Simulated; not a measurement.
# HfO2 monolayer (1T): optical mode 1 Eu to Au single part against strain, fitted and tested on a withheld row

System: HfO2 monolayer (1T), 1 Hf and 2 O in the cell. From the study “HfO2 monolayer (1T): modes against uniaxial strain along a, the zigzag direction, with the width clamped”.

Method: DFT PBE, scalar-relativistic, plane waves, PAW; PAW set soft_1. Settings shared by all rows: cutoff 420 eV, 9×9×1 k-mesh. The width is clamped, so the contraction across the strain that a free sheet shows is left out. These are harmonic frequencies at zero temperature: anharmonic shifts, linewidths and thermal expansion are left out. Spin-orbit coupling is left out, which can matter for the heavy elements here. The starting cell was built on a prototype and not taken from a measurement. Only the zone centre was solved, so an instability at another wavevector cannot show here. In a sheet the LO-TO splitting vanishes at the zone centre, so no such term is missing here.

Optical modes are counted from below at rest and tracked from member to member by their patterns, and modes that stay within 0.3 cm⁻¹ of each other stand once; the cell is clamped and the atoms are relaxed.

Computed values, one withheld:

```csv
strain (%),optical mode 1 Eu to Au single part (cm⁻¹)
-3,292.3
-2,?
-1,270.2
0,257.2
1,243.0
2,227.3
3,209.9
4,190.6
5,168.6
```

**Question.** What optical mode 1 Eu to Au single part should the row at strain = -2 % hold? Fit a suitable law to the other rows.

**Law.** A mode that keeps its pattern shifts smoothly with strain, linearly at first; a cubic holds the slope and its change. In symbols, ω = c0 + c1 x + c2 x² + c3 x³, x in %, with optical mode 1 Eu to Au single part in cm⁻¹.

**Fit.** Least squares on 8 rows gives c0 = 257.248, c1 = -13.429, c2 = -0.68152 and c3 = -0.034835.

```csv
strain (%),computed,fit,computed − fit
-3,292.3,292.34,-0.04
-1,270.2,270.03,0.17
0,257.2,257.25,-0.05
1,243.0,243.10,-0.10
2,227.3,227.39,-0.09
3,209.9,209.89,0.01
4,190.6,190.40,0.20
5,168.6,168.71,-0.11
```

At zero strain the mode shifts by -13.4 cm⁻¹, or -5.22 %, for each percent of strain.

**Prediction.** At strain = -2 % the law predicts 281.66 cm⁻¹. The computed value is 281.8 cm⁻¹, 0.14 above the prediction (0.1 % of it). The row lies between fitted rows, so this is an interpolation. The miss is about equal to the rms residual of the fit, 0.11.

Measured cost of this study's runs, whether or not they are used above (PBE, HfO2, 3 atoms, k-mesh 9×9×1, cutoff 420 eV), all on 4 threads of Arm Neoverse V1, shared host:

| run | runs | wall time |
| --- | --- | --- |
| cell relaxation | 3 | 4.3 to 14 s each |
| DFPT phonons | 9 | 35 to 55 s each |
| relaxation of atoms | 8 | 12 to 17 s each |

[Logs are printed without paths, hosts, clocks, repeated set-up lines and the standing remarks that a program may print on its own settings, such as how far it seeks lower states.]

[Hosts, paths, dates, database ids (printed as entryN), source tags and the programs' standing remarks are cut or masked in the printed files.]
